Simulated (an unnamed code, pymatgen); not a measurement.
# From a powder pattern to the unit cell

Radiation: neutrons of λ = 1.5402 Å. One phase. It contains Hf, Al and Na.

Simulated with pymatgen: kinematic powder neutron diffraction, constant wavelength, bound coherent scattering lengths of natural elements, Lorentz factor 1/(sin² θ cos θ), nuclear scattering alone; no thermal factor. Listed are lines of intensity 1 or more between 5° and 70°.

```tsv
2θ (°)	d (Å)	I
14.482	6.1096	3.8
23.239	3.8235	3.2
29.203	3.0548	10.4
31.206	2.8632	39.5
31.393	2.8465	11.8
34.730	2.5802	100.0
43.263	2.0890	49.5
43.405	2.0826	5.4
44.437	2.0365	1.5
44.990	2.0128	51.0
47.510	1.9117	1.6
51.237	1.7811	1.5
54.540	1.6808	13.7
55.414	1.6563	12.5
55.768	1.6466	28.5
57.482	1.6015	15.1
60.555	1.5274	9.1
64.186	1.4495	52.3
65.086	1.4316	3.2
65.514	1.4233	28.0
```

**Task.** Index the lines, give the cell and say what the absences tell of the space group.

A cell with tetragonal axes accounts for every line: 1/d² = (h² + k²)/a² + l²/c². Least squares over the listed lines gives 1/a² = 0.061707 and 1/c² = 0.006697 Å⁻².

| 2θ (°) | 1/d² obs | hkl | 1/d² calc |
| --- | --- | --- | --- |
| 14.482 | 0.02679 | 002 | 0.02679 |
| 23.239 | 0.06840 | 101 | 0.06840 |
| 29.203 | 0.10716 | 004 | 0.10716 |
| 31.206 | 0.12199 | 103 | 0.12198 |
| 31.393 | 0.12342 | 110 | 0.12341 |
| 34.730 | 0.15020 | 112 | 0.15020 |
| 43.263 | 0.22914 | 105 | 0.22914 |
| 43.405 | 0.23057 | 114 | 0.23057 |
| 44.437 | 0.24111 | 006 | 0.24111 |
| 44.990 | 0.24683 | 200 | 0.24683 |
| 47.510 | 0.27362 | 202 | 0.27362 |
| 51.237 | 0.31523 | 211 | 0.31523 |
| 54.540 | 0.35399 | 204 | 0.35399 |
| 55.414 | 0.36452 | 116 | 0.36452 |
| 55.768 | 0.36882 | 213 | 0.36881 |
| 57.482 | 0.38988 | 107 | 0.38988 |
| 60.555 | 0.42864 | 008 | 0.42863 |
| 64.186 | 0.47597 | 215 | 0.47597 |
| 65.086 | 0.48793 | 206 | 0.48793 |
| 65.514 | 0.49366 | 220 | 0.49366 |

Cell: a = 4.0256 Å, c = 12.2193 Å; volume 198.0 Å³.

All indices obey h+k+l=2n, so the lattice is body-centred (I). The space group sets no further condition on zones or rows. Absences alone leave I4, I-4, I4/m, I422, I4mm, I-4m2, I-42m and I4/mmm; intensities must choose among them.

The lines alone don't give the cell's content. In the model, 2 formula units of NaHfAl3 fill the cell, 19.8 Å³ a site, density 4.74 g/cm³.

Structure used (NaHfAl3, I-4m2 (no. 119)):

| site | atom | x | y | z |
| --- | --- | --- | --- | --- |
| 2a | Hf | 0 | 0 | 0 |
| 2c | Al | 0 | 1/2 | 1/4 |
| 4e | Al | 0 | 0 | 0.4012 |
| 2d | Na | 1/2 | 0 | 1/4 |

The structure is made up (other elements in a known structure type) and was relaxed with DFT (PBE) in that symmetry; it need not be stable.

What the underlying runs cost (NaHfAl3), all on 4 threads of Arm Neoverse V1, shared host:

| program | run | level | atoms | k-mesh | cutoff | wall time |
| --- | --- | --- | --- | --- | --- | --- |
| pymatgen | neutron powder pattern | – | – | – | – | 1.6 s |
| unnamed code | cell relaxation | PBE | 5 | 9×9×9 | 420 eV | 54 s |

[Logs are printed without paths, hosts, clocks, repeated set-up lines and the standing remarks that a program may print on its own settings, such as how far it seeks lower states.]

[A formula made up here can match a known compound.]
